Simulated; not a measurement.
# Grüneisen parameters and expansion of ZnCu (Pm-3m), part 3 of 4

Wanted: mode Grüneisen parameters of ZnCu and a free-energy fit over volumes.

DFT PBEsol, scalar-relativistic, plane waves, PAW.

So far, highest frequency (cm⁻¹): step 5 (phonons, V/V0 1) 236.

### 6. Single point at a scaled cell, V/V0 1.015

Symmetry fixes every atom, so a single point at the scaled cell gives the energy and pressure of this member.

The cell differs from the one that the last finished run ended in (a 2.908 → 2.923 Å, b 2.908 → 2.923 Å, c 2.908 → 2.923 Å).

Contents of input.yaml:

```yaml
crystal:
  lattice:
    - [2.9226490413, 0.0, 0.0]
    - [0.0, 2.9226490413, 0.0]
    - [0.0, 0.0, 2.9226490413]
  atoms:
    - { symbol: Zn, position: [0.5, 0.5, 0.5] }
    - { symbol: Cu, position: [0.0, 0.0, 0.0] }
kpoints:
  mp_grid: { grid: [16, 16, 16] }
hamiltonian:
  xc: pbesol
scf:
  occupations: { method: methfessel_paxton, width: 0.2 }
output:
  forces: true
  stress: true
  eigenvalues: true
```

Run with:

```
$ dft run input.yaml --threads 4 --pin off --max-ram 8192MiB --backend cpu --events-out ev --progress --plain --runs-dir out
```

Numbers of over 12 decimals in the logs are rounded to 6 here.

The log of the run:

```text
[...]
Crystal: 2 atoms, lattice volume = 24.965 Å³
Basis set: ecut = 420 eV, 461 PW (Γ), exchange–correlation on 40×40×40 points (8 copies of the dense FFT grid, shifted against one another)
Bands: 20, of which v1, the nominal top of the filled ones, is band 16 counted from 1 (15 counted from 0)
Symmetry: 48 space group operations
[...]
k-points: 165 of 4096
[...]
SCF iter   1: F=—  HF=-9869.885282 eV  |F-HF|=—  |Δ(HF+E_count)|=         —  Δρ=1.39e-2  dr2=2.59e-2  ethr=1.77e-3  ⟨swp⟩=5.0  Hψ=13712  notcnv=0
[...]
SCF iter   6: F=-9869.879840 eV  HF=-9869.879840 eV  |F-HF|=2.07e-9  |Δ(HF+E_count)|=   2.50e-7  S|Δr|=    0.00e0  Δρ=4.65e-6  dr2=2.01e-9  ethr=3.23e-10  ⟨swp⟩=6.2  Hψ=15256  notcnv=0
SCF 1 converged in 6 iterations: F = -9869.879840 eV  dr2 = 2.01e-9
[...]
SCF converged after 6 iterations
[...]
Free energy (F): -9869.879840 eV
[...]
Internal energy: -9869.878582 eV  (E = F + TS)
E sigma→0 (E₀):  -9869.879526 eV
Entropy (-TS):   -0.001258 eV (-0.629 meV/atom)
Fermi energy:    14.750062 eV
[...]
--- Stress (GPa, compression-positive) ---
       -1.969829       0.000000       0.000000
        0.000000      -1.969829       0.000000
        0.000000       0.000000      -1.969829
  P = ⅓ Tr σ = -1.9698 GPa (-19.698 kbar)
--- Band table (eV; the first three rows and the last of 165) ---
  k-point 0: bands = [... 12 lower, 12.0185, 12.0185, 12.0185, 20.9850, 20.9850, 20.9850, 26.1379, 26.1379]
  k-point 1: bands = [... 12 lower, 11.9927, 11.9927, 12.0153, 20.2884, 21.0963, 21.0963, 26.1744, 26.5564]
  k-point 2: bands = [... 12 lower, 11.9208, 11.9208, 12.0062, 18.8373, 21.4240, 21.4240, 26.2852, 26.8910]
  k-point 164: bands = [... 12 lower, 12.2874, 12.2874, 18.7386, 19.1066, 19.1066, 19.1066, 19.3471, 19.3471]
```

Run time: 1.9 s. Hardware: 4 threads of Arm Neoverse N1, shared host; peak memory 0.41 GiB; 6.4 s of CPU time.

Numbers from this step:

```yaml
pressure: -1.970 GPa
volume_per_atom: 12.48 Å³
```

The run ends at a pressure of -1.97 GPa.

### 7. Phonons, V/V0 1.015

Phonons at this volume give one point of F(V, T); meshes stay fixed along the series.

input.yaml, the sections that differ from step 6:

```yaml
output:
  eigenvalues: true
phonons:
  method: dfpt
  qmesh: [4, 4, 4]
  temperatures: { t_max: 1000, t_step: 50 }
  qpath:
    path:
      - [[0.0, 0.0, 0.0], [0.0, 0.5, 0.0], [0.5, 0.5, 0.0], [0.0, 0.0, 0.0], [0.5, 0.5, 0.5], [0.0, 0.5, 0.0]]
      - [[0.5, 0.5, 0.5], [0.5, 0.5, 0.0]]
    npoints: 10
# crystal, kpoints, hamiltonian, scf: as in step 6
```

The log of the run:

```text
[...]
Crystal: 2 atoms, lattice volume = 24.965 Å³
Basis set: ecut = 420 eV, 461 PW (Γ), exchange–correlation on 40×40×40 points (8 copies of the dense FFT grid, shifted against one another)
Bands: 20, of which v1, the nominal top of the filled ones, is band 16 counted from 1 (15 counted from 0)
Symmetry: 48 space group operations
k-points: 165 of 4096
[...]
interpolated dispersion: 62 rows × 6 modes
[...]
zero-point energy: 0.053420 eV/cell   skipped modes (ω ≤ 0): 4, of them read as no rigid motion or as one in doubt: 1 (8.681e-4 modes/cell left out, lowest -2.21 cm⁻¹)   left out of the sums: 1.81e-4 of the cell's modes: C_V's classical limit lies that fraction below 3 k_B per atom; for a crystal, a wire or a layer, F and S can be off by more, and a phonons.interpolated_qmesh denser along its periods is the remedy for the sampling
[key lines of the parts left out:]
SCF converged after 8 iterations
Free energy (F): -9869.879840 eV
Fermi energy:    14.750038 eV
```

It took 14 min on 4 threads; peak memory 3.2 GiB; 54 min of CPU time.

No LO-TO term. The phonon branches at the labelled points (cm⁻¹):

| point | branch 1 | branch 2 | branch 3 | branch 4 | branch 5 | branch 6 |
| --- | --- | --- | --- | --- | --- | --- |
| Γ | 0 | 0 | 0 | 204 | 204 | 204 |
| halfway | 86 | 86 | 101 | 188 | 188 | 198 |
| X | 146 | 146 | 147 | 147 | 155 | 178 |
| halfway | 78 | 78 | 150 | 152 | 207 | 214 |
| M | 21 | 21 | 154 | 163 | 228 | 228 |
| halfway | 19 | 115 | 143 | 171 | 177 | 217 |
| Γ | 0 | 0 | 0 | 204 | 204 | 204 |
| halfway | 76 | 76 | 121 | 193 | 198 | 198 |
| R | 143 | 143 | 143 | 168 | 168 | 168 |
| halfway | 76 | 86 | 135 | 154 | 205 | 212 |
| X | 146 | 146 | 147 | 147 | 155 | 178 |
| jump to R | 143 | 143 | 143 | 168 | 168 | 168 |
| halfway | 75 | 75 | 143 | 156 | 208 | 208 |
| M | 21 | 21 | 154 | 163 | 228 | 228 |

The phonon branches as a text plot (rows in cm⁻¹):

```
    224 |           *********                                 ***
    214 |           *        ***                    **
    204 |***      **      *     ******** ***      *****     **
    195 |  ****    *       **  **  *    *** *     *   **   *
    185 |   ** * **           **    *      * *   *     **
    175 |     * *            *         *    **  *        **
    166 |        *     ** *** *      **       ****      * **    *
    156 |      **   ******                        ****   *  *****
    146 |       *****    *   *         *      ***     *****  *
    137 |      * *        *   *      **      *   ****** * ***
    127 |     *            **                *  *       *
    117 |    **            ***          *   *    *     *
    108 |         *            *                 *    **   *
     98 |   **     *          *     *    ****     *   *
     88 |   *             *              **       ****      *
     79 |                      **       *          ***       *
     69 |                              *
     59 |  *        *    *           **
     50 |            *          *  *                          *
     40 | *           * *        *  *
     30 |             *          *                             *
     21 |*             **    ****  *                            *
     11 |                * **    *
      1 |                 *       *
         Γ      X      M          Γ            R        X|R     M
```

No mode is imaginary beyond numerical noise at the solved wavevectors. The highest zone-centre mode (no LO–TO term) moved by -3.2 % for a volume change of +1.5 %.

### 8. Single point at a scaled cell, V/V0 0.985

Symmetry fixes every atom, so a single point at the scaled cell gives the energy and pressure of this member.

The cell differs from the one that the last finished run ended in (a 2.923 → 2.894 Å, b 2.923 → 2.894 Å, c 2.923 → 2.894 Å).

input.yaml, the sections that differ from step 7:

```yaml
crystal:
  lattice:
    - [2.893566027, 0.0, 0.0]
    - [0.0, 2.893566027, 0.0]
    - [0.0, 0.0, 2.893566027]
  atoms:
    - { symbol: Zn, position: [0.5, 0.5, 0.5] }
    - { symbol: Cu, position: [0.0, 0.0, 0.0] }
output:
  forces: true
  stress: true
  eigenvalues: true
# kpoints, hamiltonian, scf: as in step 7
# phonons: removed
```

The log of the run:

```text
[...]
Crystal: 2 atoms, lattice volume = 24.227 Å³
Basis set: ecut = 420 eV, 461 PW (Γ), exchange–correlation on 40×40×40 points (8 copies of the dense FFT grid, shifted against one another)
Bands: 20, of which v1, the nominal top of the filled ones, is band 16 counted from 1 (15 counted from 0)
Symmetry: 48 space group operations
[...]
k-points: 165 of 4096
[...]
--- Band table (eV; the first three rows and the last of 165) ---
  k-point 0: bands = [... 12 lower, 12.5421, 12.5421, 12.5421, 21.6682, 21.6682, 21.6682, 26.9065, 26.9065]
  k-point 1: bands = [... 12 lower, 12.5146, 12.5146, 12.5385, 20.9664, 21.7831, 21.7831, 26.9430, 27.3585]
  k-point 2: bands = [... 12 lower, 12.4383, 12.4383, 12.5283, 19.4981, 22.1210, 22.1210, 27.0535, 27.7814]
  k-point 164: bands = [... 12 lower, 12.8179, 12.8179, 19.5369, 19.7560, 19.7560, 19.7560, 20.0219, 20.0219]
[key lines of the parts left out:]
SCF converged after 6 iterations
Free energy (F): -9869.879710 eV
Fermi energy:    15.341104 eV
P = ⅓ Tr σ = 2.1532 GPa (21.532 kbar)
```

Run time: 1.9 s. Hardware: 4 threads; peak memory 0.41 GiB; 6.3 s of CPU time.

The run ends at a pressure of 2.15 GPa.

### 9. Lattice dynamics at this volume, V/V0 0.985

Phonons at this volume give one point of F(V, T); meshes stay fixed along the series.

input.yaml, the sections that differ from step 8:

```yaml
output:
  eigenvalues: true
phonons:
  method: dfpt
  qmesh: [4, 4, 4]
  temperatures: { t_max: 1000, t_step: 50 }
  qpath:
    path:
      - [[0.0, 0.0, 0.0], [0.0, 0.5, 0.0], [0.5, 0.5, 0.0], [0.0, 0.0, 0.0], [0.5, 0.5, 0.5], [0.0, 0.5, 0.0]]
      - [[0.5, 0.5, 0.5], [0.5, 0.5, 0.0]]
    npoints: 10
# crystal, kpoints, hamiltonian, scf: as in step 8
```

The log of the run:

```text
[...]
Crystal: 2 atoms, lattice volume = 24.227 Å³
Basis set: ecut = 420 eV, 461 PW (Γ), exchange–correlation on 40×40×40 points (8 copies of the dense FFT grid, shifted against one another)
Bands: 20, of which v1, the nominal top of the filled ones, is band 16 counted from 1 (15 counted from 0)
Symmetry: 48 space group operations
k-points: 165 of 4096
[...]
k-point 164: bands = [... 12 lower, 12.8178, 12.8178, 19.5369, 19.7560, 19.7560, 19.7560, 20.0219, 20.0219]
[...]
ASR residual: 9.106e-6 → 0.000e0 eV/Å²; symmetrization residual: 1.704e-6 eV/Å²
  ASR residual per site (eV/Å²): 1.19e-6 9.11e-6
  Γ frequencies (cm⁻¹): 0.00 0.00 0.00 217.31 217.31 217.31
--- Phonons (arbitrary-q DFPT): 10 irreducible q on the 4×4×4 mesh ---
[...]
interpolated dispersion: 62 rows × 6 modes
[...]
[key lines of the parts left out:]
SCF converged after 8 iterations
Free energy (F): -9869.879710 eV
Fermi energy:    15.341069 eV
```

It took 14 min on 4 threads; peak memory 3.2 GiB.

No LO-TO term. Phonon branches along the path, in cm⁻¹:

| point | branch 1 | branch 2 | branch 3 | branch 4 | branch 5 | branch 6 |
| --- | --- | --- | --- | --- | --- | --- |
| Γ | 0 | 0 | 0 | 217 | 217 | 217 |
| halfway | 92 | 92 | 108 | 201 | 201 | 212 |
| X | 156 | 156 | 157 | 157 | 167 | 189 |
| halfway | 84 | 84 | 159 | 161 | 222 | 228 |
| M | 26 | 26 | 163 | 172 | 245 | 245 |
| halfway | 21 | 121 | 153 | 182 | 189 | 232 |
| Γ | 0 | 0 | 0 | 217 | 217 | 217 |
| halfway | 83 | 83 | 128 | 207 | 212 | 212 |
| R | 156 | 156 | 156 | 179 | 179 | 179 |
| halfway | 82 | 91 | 147 | 165 | 220 | 227 |
| X | 156 | 156 | 157 | 157 | 167 | 189 |
| jump to R | 156 | 156 | 156 | 179 | 179 | 179 |
| halfway | 83 | 83 | 154 | 166 | 223 | 223 |
| M | 26 | 26 | 163 | 172 | 245 | 245 |

The phonon branches as a text plot (rows in cm⁻¹):

```
    240 |            ********                                 ***
    229 |           *    *   **                     **
    219 |***       *      *    ********* ***      *****     **
    209 |  ***    **       **  **  *    *** *     *   **   *
    199 |   ***  **           **    *      * *   *     **
    189 |     ***            *         *    **  *        **
    178 |        *        *****      **       ****      * *
    168 |      **   ******                        ***    * *** **
    158 |      ******** **   *                ***    ******  ****
    148 |      * *        *   *      ***     *  ******* * ***
    138 |     *            **                *  *       *
    127 |    *             **           *   *    *     *
    117 |     *   *          * *                 *     *   *
    107 |   **                *     *    ****     *   *
     97 |          *      *              ***      ** **     *
     87 |   *                   *       *          ***       *
     76 |                      *       *
     66 |  *        *    *
     56 |  *         *          *  * **                       *
     46 | *             *        *  *
     36 | *           *                                        *
     25 |*             **    *** * *                            *
     15 |*               ****   **
      5 |                         *
         Γ      X      M          Γ            R        X|R     M
```

No mode is imaginary beyond numerical noise at the solved wavevectors. The highest zone-centre mode (no LO–TO term) moved by +3.3 % for a volume change of -1.5 %.

### 10. Single point at a scaled cell, V/V0 1.03

Symmetry fixes every atom, so a single point at the scaled cell gives the energy and pressure of this member.

input.yaml, the sections that differ from step 9:

```yaml
crystal:
  lattice:
    - [2.9369759813, 0.0, 0.0]
    - [0.0, 2.9369759813, 0.0]
    - [0.0, 0.0, 2.9369759813]
  atoms:
    - { symbol: Zn, position: [0.5, 0.5, 0.5] }
    - { symbol: Cu, position: [0.0, 0.0, 0.0] }
output:
  forces: true
  stress: true
  eigenvalues: true
# kpoints, hamiltonian, scf: as in step 9
# phonons: removed
```

The log of the run:

```text
[...]
Crystal: 2 atoms, lattice volume = 25.334 Å³
Basis set: ecut = 420 eV, 485 PW (Γ), exchange–correlation on 40×40×40 points (8 copies of the dense FFT grid, shifted against one another)
Bands: 20, of which v1, the nominal top of the filled ones, is band 16 counted from 1 (15 counted from 0)
Symmetry: 48 space group operations
[...]
k-points: 165 of 4096
[...]
--- Band table (eV; the first three rows and the last of 165) ---
  k-point 0: bands = [... 12 lower, 11.7685, 11.7685, 11.7685, 20.6582, 20.6582, 20.6582, 25.7698, 25.7698]
  k-point 1: bands = [... 12 lower, 11.7434, 11.7434, 11.7655, 19.9640, 20.7678, 20.7678, 25.8066, 26.1682]
  k-point 2: bands = [... 12 lower, 11.6737, 11.6737, 11.7568, 18.5211, 21.0905, 21.0905, 25.9173, 26.4597]
  k-point 164: bands = [... 12 lower, 12.0339, 12.0339, 18.3567, 18.7966, 18.7966, 18.7966, 19.0247, 19.0247]
[key lines of the parts left out:]
SCF converged after 6 iterations
Free energy (F): -9869.873199 eV
Fermi energy:    14.468130 eV
P = ⅓ Tr σ = -3.7689 GPa (-37.689 kbar)
```

The job ended after 1.9 s (4 threads; peak memory 0.41 GiB; 6.5 s of CPU time).

The run ends at a pressure of -3.77 GPa.

### 11. Phonons, V/V0 1.03

The same q-mesh and k-mesh are kept at every volume, so that much of their error can cancel in the differences.

input.yaml, the sections that differ from step 10:

```yaml
output:
  eigenvalues: true
phonons:
  method: dfpt
  qmesh: [4, 4, 4]
  temperatures: { t_max: 1000, t_step: 50 }
  qpath:
    path:
      - [[0.0, 0.0, 0.0], [0.0, 0.5, 0.0], [0.5, 0.5, 0.0], [0.0, 0.0, 0.0], [0.5, 0.5, 0.5], [0.0, 0.5, 0.0]]
      - [[0.5, 0.5, 0.5], [0.5, 0.5, 0.0]]
    npoints: 10
# crystal, kpoints, hamiltonian, scf: as in step 10
```

The log of the run:

```text
[...]
Crystal: 2 atoms, lattice volume = 25.334 Å³
Basis set: ecut = 420 eV, 485 PW (Γ), exchange–correlation on 40×40×40 points (8 copies of the dense FFT grid, shifted against one another)
Bands: 20, of which v1, the nominal top of the filled ones, is band 16 counted from 1 (15 counted from 0)
Symmetry: 48 space group operations
k-points: 165 of 4096
[...]
k-point 164: bands = [... 12 lower, 12.0338, 12.0338, 18.3567, 18.7966, 18.7966, 18.7966, 19.0247, 19.0247]
[...]
ASR residual: 3.793e-5 → 0.000e0 eV/Å²; symmetrization residual: 6.069e-6 eV/Å²
  ASR residual per site (eV/Å²): 3.79e-5 1.16e-5
  Γ frequencies (cm⁻¹): 0.00 0.00 0.00 196.89 196.89 196.89
--- Phonons (arbitrary-q DFPT): 10 irreducible q on the 4×4×4 mesh ---
[...]
interpolated dispersion: 62 rows × 6 modes
[...]
[key lines of the parts left out:]
SCF converged after 8 iterations
Free energy (F): -9869.873199 eV
Fermi energy:    14.468105 eV
```

Wall time 15 min (4 threads); peak memory 3.2 GiB; 56 min of CPU time.

No mode is imaginary beyond numerical noise at the solved wavevectors. The highest zone-centre mode (no LO–TO term) moved by -6.4 % for a volume change of +3.0 %.

### 12. Single point at a scaled cell, V/V0 0.97

Symmetry fixes every atom, so a single point at the scaled cell gives the energy and pressure of this member.

The cell differs from the one that the last finished run ended in (a 2.937 → 2.879 Å, b 2.937 → 2.879 Å, c 2.937 → 2.879 Å).

input.yaml, the sections that differ from step 11:

```yaml
crystal:
  lattice:
    - [2.8788026782, 0.0, 0.0]
    - [0.0, 2.8788026782, 0.0]
    - [0.0, 0.0, 2.8788026782]
  atoms:
    - { symbol: Zn, position: [0.5, 0.5, 0.5] }
    - { symbol: Cu, position: [0.0, 0.0, 0.0] }
output:
  forces: true
  stress: true
  eigenvalues: true
# kpoints, hamiltonian, scf: as in step 11
# phonons: removed
```

The log of the run:

```text
[...]
Crystal: 2 atoms, lattice volume = 23.858 Å³
Basis set: ecut = 420 eV, 461 PW (Γ), exchange–correlation on 40×40×40 points (8 copies of the dense FFT grid, shifted against one another)
Bands: 20, of which v1, the nominal top of the filled ones, is band 16 counted from 1 (15 counted from 0)
Symmetry: 48 space group operations
[...]
k-points: 165 of 4096
[...]
--- Band table (eV; the first three rows and the last of 165) ---
  k-point 0: bands = [... 12 lower, 12.8163, 12.8163, 12.8163, 22.0254, 22.0254, 22.0254, 27.3083, 27.3083]
  k-point 1: bands = [... 12 lower, 12.7879, 12.7879, 12.8125, 21.3208, 22.1421, 22.1421, 27.3448, 27.7743]
  k-point 2: bands = [... 12 lower, 12.7092, 12.7092, 12.8017, 19.8436, 22.4854, 22.4854, 27.4550, 28.2413]
  k-point 164: bands = [... 12 lower, 13.0955, 13.0955, 19.9544, 20.0962, 20.0962, 20.0963, 20.3751, 20.3751]
[key lines of the parts left out:]
SCF converged after 6 iterations
Free energy (F): -9869.872062 eV
Fermi energy:    15.651040 eV
P = ⅓ Tr σ = 4.5084 GPa (45.084 kbar)
```

Run time: 1.9 s. Hardware: 4 threads; peak memory 0.41 GiB.

The run ends at a pressure of 4.51 GPa.

(Part 3 of 4 ends here.)

[Logs are printed without paths, hosts, clocks, repeated set-up lines and the standing remarks that a program may print on its own settings, such as how far it seeks lower states.]

[Hosts, paths, dates, database ids (printed as entryN), source tags and the programs' standing remarks are cut or masked in the printed files.]

[A step with changed settings may run another functional than the one named; its input shows which.]

[Of the runs on displaced cells, only some may be shown.]
